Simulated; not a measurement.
# I(V) of Pd(100) / 3 layers LiF / Pd(100), part 2 of 2

How much leaks through the barrier in Pd(100) / 3 layers LiF / Pd(100)?

unnamed code; plane-wave DFT, PBE+D3(BJ), PAW files; relaxation of a short slab with its lowest layers held; PAW set soft_1 (the session's first sound run).

So far. Step 2 (Relaxing the junction's middle): The largest force component on a free atom ends at 0.019 eV/Å, under the tolerance of 0.03, after 6 steps.

## (3) The bias sweep

Bulk layers are now laid under and over the relaxed middle, so that the leads repeat exactly. The density is solved on a 7×7 mesh with one point along the slab's normal, since vacuum closes the cell; the transmission takes a finer 20×20 mesh, because tunnelling weighs small parts of the zone. The current is taken at 300 K, and the energy step of 0.036 eV resolves that Fermi function; the density is filled with the wider smearing of 0.1 eV, which the coarser mesh needs. The outer part of each lead acts as a reservoir.

This step: plane-wave DFT, PBE, PAW files; density and current solved under bias between two reservoirs (Landauer), middle relaxed in a short slab, bulk layers laid on; PAW set soft_1.

System of this step: Pd(100) / 3 layers LiF / Pd(100). The cell holds 31 atoms: 25 Pd, 3 F and 3 Li. Its edges and angles: a = 2.751 Å, b = 2.751 Å, c = 68.062 Å, α = 90.0°, β = 90.0°, γ = 90.0°. It derives from LiF and Pd. Regions: left lead, 13 atoms (13 Pd); barrier, 6 atoms (3 F and 3 Li); right lead, 12 atoms (12 Pd). Vacuum lies along c.

Input file input.yaml:

```yaml
crystal:
  lattice:
    - [2.7505039575, 0.0, 0.0]
    - [0.0, 2.7505039575, 0.0]
    - [0.0, 0.0, 68.0623739249]
  atoms:
    - { symbol: Pd, position: [0.0, 0.0, 0.1028468388] }
    - { symbol: Pd, position: [0.5, 0.5, 0.1314220984] }
    - { symbol: Pd, position: [0.0, 0.0, 0.1599973579] }
    - { symbol: Pd, position: [0.5, 0.5, 0.1885726174] }
    - { symbol: Pd, position: [0.0, 0.0, 0.217147877] }
    - { symbol: Pd, position: [0.5, 0.5, 0.2457231365] }
    - { symbol: Pd, position: [0.0, 0.0, 0.2742983961] }
    - { symbol: Pd, position: [0.5, 0.5, 0.3028736556] }
    - { symbol: Pd, position: [0.0, 0.0, 0.3314489152] }
    - { symbol: Pd, position: [0.5, 0.5, 0.3600241747] }
    - { symbol: Pd, position: [0.0, 0.0, 0.3885994342] }
    - { symbol: Pd, position: [0.5, 0.5, 0.4172046977] }
    - { symbol: Pd, position: [0.0, 0.0, 0.4458800149] }
    - { symbol: F, position: [0.0, 0.0, 0.4843132658] }
    - { symbol: Li, position: [0.5, 0.5, 0.483997538] }
    - { symbol: F, position: [0.5, 0.5, 0.5143199306] }
    - { symbol: Li, position: [0.0, 0.0, 0.5142922576] }
    - { symbol: F, position: [0.0, 0.0, 0.5443033413] }
    - { symbol: Li, position: [0.5, 0.5, 0.5445698588] }
    - { symbol: Pd, position: [0.0, 0.0, 0.5827269642] }
    - { symbol: Pd, position: [0.5, 0.5, 0.6114005658] }
    - { symbol: Pd, position: [0.0, 0.0, 0.6399758253] }
    - { symbol: Pd, position: [0.5, 0.5, 0.6685510848] }
    - { symbol: Pd, position: [0.0, 0.0, 0.6971263444] }
    - { symbol: Pd, position: [0.5, 0.5, 0.7257016039] }
    - { symbol: Pd, position: [0.0, 0.0, 0.7542768635] }
    - { symbol: Pd, position: [0.5, 0.5, 0.782852123] }
    - { symbol: Pd, position: [0.0, 0.0, 0.8114273826] }
    - { symbol: Pd, position: [0.5, 0.5, 0.8400026421] }
    - { symbol: Pd, position: [0.0, 0.0, 0.8685779016] }
    - { symbol: Pd, position: [0.5, 0.5, 0.8971531612] }
kpoints:
  mp_grid: { grid: [7, 7, 1] }
hamiltonian:
  xc: pbe
  pseudopotentials: { kind: paw, paw: { folder: soft_1 } }
scf:
  occupations: { method: fermi_dirac, width: 0.1 }
  max_iter: 80
output:
  current_voltage:
    leads: [[4, 6], [25, 27]]
    bias: [0.25, 0.5, 1.0]
    kmesh: [20, 20]
    de: 0.036
    electrode_ends: [12, 19]
  write_potential: true
  write_density: true
  volumetric_format: npy
  elf: true
```

Run with:

```bash
$ dft run input.yaml --threads 4 --pin off --max-ram 15360MiB --backend cpu --events-out ev --progress --plain --runs-dir out
```

Numbers of over 12 decimals in the logs are rounded to 6 here.

The program printed:

```text
[...]
Crystal: 31 atoms, lattice volume = 514.910 Å³
Basis set: ecut = 420 eV, 10287 PW (Γ)
Bands: 288, of which v1, the nominal top of the filled ones, is band 240 counted from 1 (239 counted from 0)
Symmetry: 8 space group operations
[...]
k-points: 10 of 49
[...]
SCF iter   1: F=—  HF=-177400.277917 eV  |F-HF|=—  |Δ(HF+E_count)|=         —  Δρ=1.54e-1  dr2=9.15e2  ethr=3.10e-3  ⟨swp⟩=6.0  Hψ=11369  notcnv=0  defer=82
[...]
SCF iter  14: F=-177368.806873 eV  HF=-177368.806873 eV  |F-HF|=6.76e-8  |Δ(HF+E_count)|=   1.27e-8  Δρ=2.14e-6  dr2=7.43e-8  ethr=2.08e-11  ⟨swp⟩=13.2  Hψ=13021  notcnv=0
SCF 1 converged in 14 iterations: F = -177368.806873 eV  dr2 = 7.43e-8
[...]
bias +0 V, iteration  1: dr2 3.77e-1 eV, mean Fermi level 13.6073 eV
bias +0 V, iteration  2: dr2 1.62e-2 eV, mean Fermi level 13.6046 eV
bias +0 V, iteration  3: dr2 7.79e-3 eV, mean Fermi level 13.6075 eV
bias +0 V, iteration  4: dr2 1.20e-3 eV, mean Fermi level 13.6061 eV
bias +0 V, iteration  5: dr2 3.15e-4 eV, mean Fermi level 13.6071 eV
bias +0 V, iteration  6: dr2 2.69e-5 eV, mean Fermi level 13.6069 eV
bias +0 V, iteration  7: dr2 7.07e-6 eV, mean Fermi level 13.6070 eV
bias +0 V, iteration  8: dr2 2.54e-6 eV, mean Fermi level 13.6069 eV
bias +0 V, iteration  9: dr2 3.11e-7 eV, mean Fermi level 13.6069 eV
bias +0 V, iteration 10: dr2 3.53e-8 eV, mean Fermi level 13.6069 eV
bias +0.25 V, iteration  1: dr2 9.38e2 eV, mean Fermi level 13.6194 eV
bias +0.25 V, iteration  2: dr2 1.32e2 eV, mean Fermi level 13.6038 eV
bias +0.25 V, iteration  3: dr2 7.22e-2 eV, mean Fermi level 13.6038 eV
bias +0.25 V, iteration  4: dr2 2.22e-2 eV, mean Fermi level 13.6033 eV
bias +0.25 V, iteration  5: dr2 1.45e-3 eV, mean Fermi level 13.6033 eV
bias +0.25 V, iteration  6: dr2 1.09e-4 eV, mean Fermi level 13.6032 eV
bias +0.25 V, iteration  7: dr2 6.32e-6 eV, mean Fermi level 13.6033 eV
bias +0.25 V, iteration  8: dr2 1.89e-6 eV, mean Fermi level 13.6033 eV
bias +0.25 V, iteration  9: dr2 7.89e-7 eV, mean Fermi level 13.6033 eV
bias +0.25 V, iteration 10: dr2 1.72e-7 eV, mean Fermi level 13.6033 eV
bias +0.25 V, iteration 11: dr2 2.81e-8 eV, mean Fermi level 13.6033 eV
bias +0.5 V, iteration  1: dr2 1.03e-5 eV, mean Fermi level 13.5998 eV
bias +0.5 V, iteration  2: dr2 2.04e-5 eV, mean Fermi level 13.5997 eV
bias +0.5 V, iteration  3: dr2 1.03e-6 eV, mean Fermi level 13.5997 eV
bias +0.5 V, iteration  4: dr2 1.21e-6 eV, mean Fermi level 13.5997 eV
bias +0.5 V, iteration  5: dr2 2.08e-8 eV, mean Fermi level 13.5997 eV
bias +1 V, iteration  1: dr2 4.09e-5 eV, mean Fermi level 13.5926 eV
bias +1 V, iteration  2: dr2 2.02e-4 eV, mean Fermi level 13.5923 eV
bias +1 V, iteration  3: dr2 8.04e-5 eV, mean Fermi level 13.5924 eV
bias +1 V, iteration  4: dr2 6.50e-6 eV, mean Fermi level 13.5924 eV
bias +1 V, iteration  5: dr2 1.12e-5 eV, mean Fermi level 13.5924 eV
bias +1 V, iteration  6: dr2 2.32e-7 eV, mean Fermi level 13.5924 eV
bias +1 V, iteration  7: dr2 1.32e-7 eV, mean Fermi level 13.5923 eV
bias +1 V, iteration  8: dr2 7.56e-8 eV, mean Fermi level 13.5923 eV
transmission: 284 of 2838 steps passed
transmission: 571 of 2838 steps passed
[...]
transmission: 2970 of 2970 steps passed
[...]
SCF converged after 14 iterations
Free energy (F): -177368.806873 eV
[...]
Internal energy: -177367.205164 eV  (E = F + TS)
E sigma→0 (E₀):  -177368.006018 eV
Entropy (-TS):   -1.601709 eV (-51.668 meV/atom)
Fermi energy:    13.602094 eV
[...]
--- Band table (eV; the first three rows and the last of 10) ---
  k-point 0: bands = [... 236 lower, 13.2558, 13.3485, 13.3721, 13.4527, 13.4582, 13.4582, 13.4613, 13.5048, ... 44 higher]
  k-point 1: bands = [... 236 lower, 13.0551, 13.1398, 13.1885, 13.2214, 13.2600, 13.3181, 13.3220, 13.3552, ... 44 higher]
  k-point 2: bands = [... 236 lower, 13.1809, 13.2669, 13.3316, 13.3613, 13.3798, 13.4457, 13.4621, 13.4626, ... 44 higher]
  k-point 9: bands = [... 236 lower, 13.9119, 13.9134, 13.9506, 13.9527, 16.0368, 16.0688, 16.5817, 16.6757, ... 44 higher]
--- Current–voltage curve ---
  leads      : [4, 6] from 7.00 to 30.35 and [25, 27] from 39.66 to 61.06 Å, reservoirs outside 21.86 and 47.44
  electrodes : end at 30.35 and 39.66 Å
  density    : 328 bands, filled at a thermal energy of 1.000e-1 eV; current at 300 K
  bias (V)   current (A)   every other point   every other energy   edges, levels   drop (V)   electrons moved   misfit (meV)   iterations
        +0      0.0000e0            0.0000e0             0.0000e0        0.0000e0     +0.000            0.00e0           80.8   10
     +0.25     2.6368e-9           2.7125e-9            2.6373e-9      6.6243e-10     +0.250           1.48e-3           80.7   11
      +0.5     5.5942e-9           5.0739e-9            5.6238e-9      6.7873e-10     +0.500           2.96e-3           80.6   5
        +1     1.1250e-8           1.1005e-8            1.1262e-8      9.5083e-10     +0.999           5.93e-3           80.3   8
  At 0 V the conductance is 2.2389e-8 S, 2.9594e11 S/m².
```

Wall time 26 min (4 threads of Arm Neoverse V1, shared host); peak memory 4.3 GiB; 79 min of CPU time.

The column dr2 measures how far the density is from self-consistency, as an energy; F and HF (Harris–Foulkes) agree once it is small.

This step gave:

```yaml
free_energy: -177368.8069 eV
energy_at_zero_smearing: -177368.0060 eV
fermi_energy: 13.60 eV
conductance_at_0_v: 2.96e11 S/m²
conductance_at_0_v_per_cell: 2.89e-4 G₀
current_at_0p25_v: 2.64e-9 A
voltage_drop_at_0p25_v: 0.2499 V
current_at_0p5_v: 5.59e-9 A
voltage_drop_at_0p5_v: 0.4997 V
current_at_1_v: 1.12e-8 A
voltage_drop_at_1_v: 0.9994 V
cell_area: 7.565 Å²
i_v_at_the_lowest_positive_bias_per_cell: 1.36e-4 G₀
```

Cell area 7.565 Å². Table of current through one cell, I by bias:

| bias (V) | current through one cell, I (nA) |
| --- | --- |
| 0.000 | 0 |
| 0.250 | 2.64 |
| 0.500 | 5.59 |
| 1.000 | 11.2 |

Curves for up to five of the biases; the window between the two Fermi levels is ±V/2. Transmission per spin, zone mean against energy, zero at the mean Fermi level; read off at these points:

| energy (eV) | 0 V | 0.25 V | 0.5 V | 1 V |
| --- | --- | --- | --- | --- |
| -0.792 | - | - | - | 2.4e-4 |
| -0.684 | - | - | - | 3.1e-4 |
| -0.576 | - | - | - | 2.0e-4 |
| -0.468 | - | - | 4.5e-4 | 1.3e-4 |
| -0.324 | - | 5.3e-4 | 4.3e-4 | 1.3e-4 |
| -0.216 | 8.2e-4 | 4.6e-4 | 1.7e-4 | 1.6e-4 |
| -0.144 | 9.9e-4 | 2.4e-4 | 1.6e-4 | 1.7e-4 |
| -0.108 | 9.5e-4 | 1.4e-4 | 1.5e-4 | 1.8e-4 |
| 0.000 | 1.4e-4 | 1.5e-4 | 1.4e-4 | 1.8e-4 |
| 0.108 | 1.1e-4 | 9.8e-5 | 1.3e-4 | 1.5e-4 |
| 0.216 | 1.0e-4 | 1.0e-4 | 9.7e-5 | 1.4e-4 |
| 0.324 | - | 9.8e-5 | 9.6e-5 | 1.4e-4 |
| 0.468 | - | - | 8.5e-5 | 8.6e-5 |
| 0.576 | - | - | - | 8.9e-5 |
| 0.684 | - | - | - | 8.8e-5 |
| 0.792 | - | - | - | 8.8e-5 |

Table of open channels of the leads at 0 V, zone mean by energy, zero at the Fermi level:

| energy (eV) | channels left | channels right |
| --- | --- | --- |
| -0.288 | 2.31 | 2.31 |
| -0.252 | 2.32 | 2.32 |
| -0.216 | 2.42 | 2.39 |
| -0.180 | 2.49 | 2.54 |
| -0.144 | 2.4 | 2.44 |
| -0.108 | 2.11 | 2.22 |
| -0.072 | 1.86 | 1.96 |
| -0.036 | 1.59 | 1.63 |
| 0.000 | 1.40 | 1.41 |
| 0.036 | 1.23 | 1.22 |
| 0.072 | 1.13 | 1.13 |
| 0.108 | 1.08 | 1.08 |
| 0.144 | 0.922 | 0.932 |
| 0.180 | 0.902 | 0.902 |
| 0.216 | 0.912 | 0.912 |
| 0.252 | 0.723 | 0.723 |
| 0.288 | 0.623 | 0.623 |

Hartree potential energy less that at 0 V, planar mean against z:

| z (Å) | 0.25 V (eV) | 0.5 V (eV) | 1 V (eV) |
| --- | --- | --- | --- |
| 2 | 0.0425 | 0.0852 | 0.171 |
| 4 | 0.0881 | 0.176 | 0.352 |
| 6 | 0.121 | 0.242 | 0.484 |
| 8 | 0.121 | 0.242 | 0.484 |
| 10 | 0.121 | 0.243 | 0.486 |
| 12 | 0.121 | 0.243 | 0.485 |
| 14 | 0.121 | 0.243 | 0.486 |
| 16 | 0.121 | 0.243 | 0.485 |
| 18 | 0.121 | 0.243 | 0.485 |
| 20 | 0.121 | 0.242 | 0.484 |
| 22 | 0.121 | 0.243 | 0.485 |
| 24 | 0.121 | 0.243 | 0.485 |
| 26 | 0.121 | 0.243 | 0.486 |
| 28 | 0.122 | 0.243 | 0.486 |
| 30 | 0.121 | 0.243 | 0.485 |
| 32 | 0.0961 | 0.192 | 0.384 |
| 34 | 0.0334 | 0.0667 | 0.133 |
| 36 | -0.0401 | -0.0804 | -0.162 |
| 38 | -0.103 | -0.206 | -0.411 |
| 40 | -0.128 | -0.257 | -0.514 |
| 42 | -0.129 | -0.257 | -0.515 |
| 44 | -0.129 | -0.257 | -0.514 |
| 46 | -0.128 | -0.257 | -0.514 |
| 48 | -0.129 | -0.257 | -0.514 |
| 50 | -0.129 | -0.258 | -0.516 |
| 52 | -0.128 | -0.256 | -0.513 |
| 54 | -0.129 | -0.257 | -0.515 |
| 56 | -0.129 | -0.257 | -0.515 |
| 58 | -0.128 | -0.257 | -0.514 |
| 60 | -0.129 | -0.257 | -0.514 |
| 62 | -0.128 | -0.258 | -0.514 |
| 64 | -0.0966 | -0.193 | -0.382 |
| 66 | -0.0509 | -0.101 | -0.201 |
| 68 | -0.00493 | -0.00943 | -0.0180 |

Electrostatic potential energy in the ca plane at fractional y = 0.000, with atoms of Pd and F and Li within 0.2 Å of it. With pseudopotentials it is smooth inside the atoms' cores, unlike the true potential.

Ten even steps from '0' (-45 eV) to '9' (17 eV), each cell a mean:
```
89999830015999997200279973259964479842499951
99999963248999998522589997689987799976899974
99999987789999999877899999999999999999999998
99999999999999999999999999999999999999999999
99999998899999999988999999999999999999999999
99999975468999999744799998899998899998999986
99999841026999997300379984369975589953599962
89999720005999996100169962149863379731389850
```
Columns run along c (16.0 Å, from fractional 0.35 to 0.58 of the cell; values clipped at the 3rd and 97th percentile), rows up along a (2.8 Å). Atoms in or near the plane, at fractional coordinates: Pd at (0.39, 0.00), Pd at (0.45, 0.00), F at (0.48, 0.00), Li at (0.51, 0.00), F at (0.54, 0.00).

Valence density in the ca plane at fractional y = 0.000, with atoms of Pd and F and Li within 0.2 Å of it. It is the smooth field of the valence electrons, not physical close to the nuclei.

Ten even steps from '0' (0 e/Å³) to '9' (16 e/Å³), each cell a mean:
```
00158510000002674000035200022000253000047620
00023100000001231000001000000000010000013210
00000000000000000000000000000000000000000000
00000000000000000000000000000000000000000000
00000000000000000000000000000000000000000000
00011100000000110000000000000000000000001100
00146300000002552000023100011000132000035510
00279610000003895000048300043000384000159830
```
Columns run along c (16.0 Å, from fractional 0.37 to 0.60 of the cell), rows up along a (2.8 Å). Atoms in or near the plane, at fractional coordinates: Pd at (0.39, 0.00), Pd at (0.45, 0.00), F at (0.48, 0.00), Li at (0.51, 0.00), F at (0.54, 0.00), Pd at (0.58, 0.00).

ELF in the ca plane at fractional y = 0.000, with atoms of Pd and F and Li within 0.2 Å of it. It is the smooth field of the valence electrons, not physical close to the nuclei.

Ten even steps from '0' (0.15 × 1e-1) to '9' (9.29 × 1e-1), each cell a mean:
```
24411787872078216877720342343211124423421111
44310578751001004788610244432111112444321111
32210145420000001354200123222211222232222112
22110000000000000000000122212222222222222222
22110022200000000122100122212221222222222222
43210367640000003677410234332211112343221111
34311688872044106888720343343211123433421111
23411775782199317867830342243211124322431111
```
Columns run along c (16.0 Å, from fractional 0.45 to 0.68 of the cell), rows up along a (2.8 Å). Atoms in or near the plane, at fractional coordinates: F at (0.48, 0.00), Li at (0.51, 0.00), F at (0.54, 0.00), Pd at (0.58, 0.00), Pd at (0.64, 0.00).

The biased cycles converged, and the potential of a lead differs from one period to the next by at most 81 meV, more than the few hundredths of an eV wanted.

By hand: at 1 V the transmission averages 1.4e-4 per spin between −V/2 and V/2, so I ≈ G0 T V = 7.748×10⁻⁵ S × 1.4e-4 × 1 V = 1.1e-8 A, against 1.1e-8 A from the program's sum.

## (4) Differences of the sweep

This step: plane-wave DFT, PBE, PAW files; density and current solved under bias between two reservoirs (Landauer), differences of the sweep; PAW set soft_1.

Table of dI/dV by differences by bias:

| bias (V) | dI/dV by differences (G0 a cell) |
| --- | --- |
| 0.125 | 1.4e-4 |
| 0.375 | 1.5e-4 |
| 0.750 | 1.5e-4 |

## (5) Results

| Item | Value |
| --- | --- |
| conductance at 0 V | 3.0e11 S/m² |
| current density at 0.25 V | 3.49e10 A/m² |
| current density at 0.5 V | 7.39e10 A/m² |
| current density at 1 V | 1.49e11 A/m² |
| voltage drop at 1 V | 0.999 V |

In words: The junction passes 1.5e11 A/m² at 1 V and has a conductance of 3.0e11 S/m² at 0 V. With 2.9e-4 G0 per surface cell the junction is in the tunnelling regime. 99.9 % of the bias falls between the cuts in the two leads at 1 V, the rest at the reservoirs. I/V changes by a factor of 1.1 from 0.25 to 1 V: the curve is close to linear between these voltages. The conductance at 0 V is 2.1 times I/V at 0.25 V: the 0 V transmission averaged over ±0.125 eV is 3.6e-4; the step from there to 1.4e-4 is the change of the transmission under bias. The leads' potential fails to repeat by up to 81 meV, more than the few hundredths of an eV wanted. The program's estimate of what unresolved edges and levels may hide is 0.25 times the current at worst; it passes a fifth at 0.25 V, so those currents, and ratios taken from them, are uncertain by as much. On every other k-point the current differs by up to 9.3 % (at 0.5 V), a sign, though no proof, that the mesh serves. A semilocal functional makes the barrier's gap too small, which is expected to leave the current too high. The LiF is strained by -3.4 % in plane.

[Logs are printed without paths, hosts, clocks, repeated set-up lines and the standing remarks that a program may print on its own settings, such as how far it seeks lower states.]

[Hosts, paths, dates, database ids (printed as entryN), source tags and the programs' standing remarks are cut or masked in the printed files.]
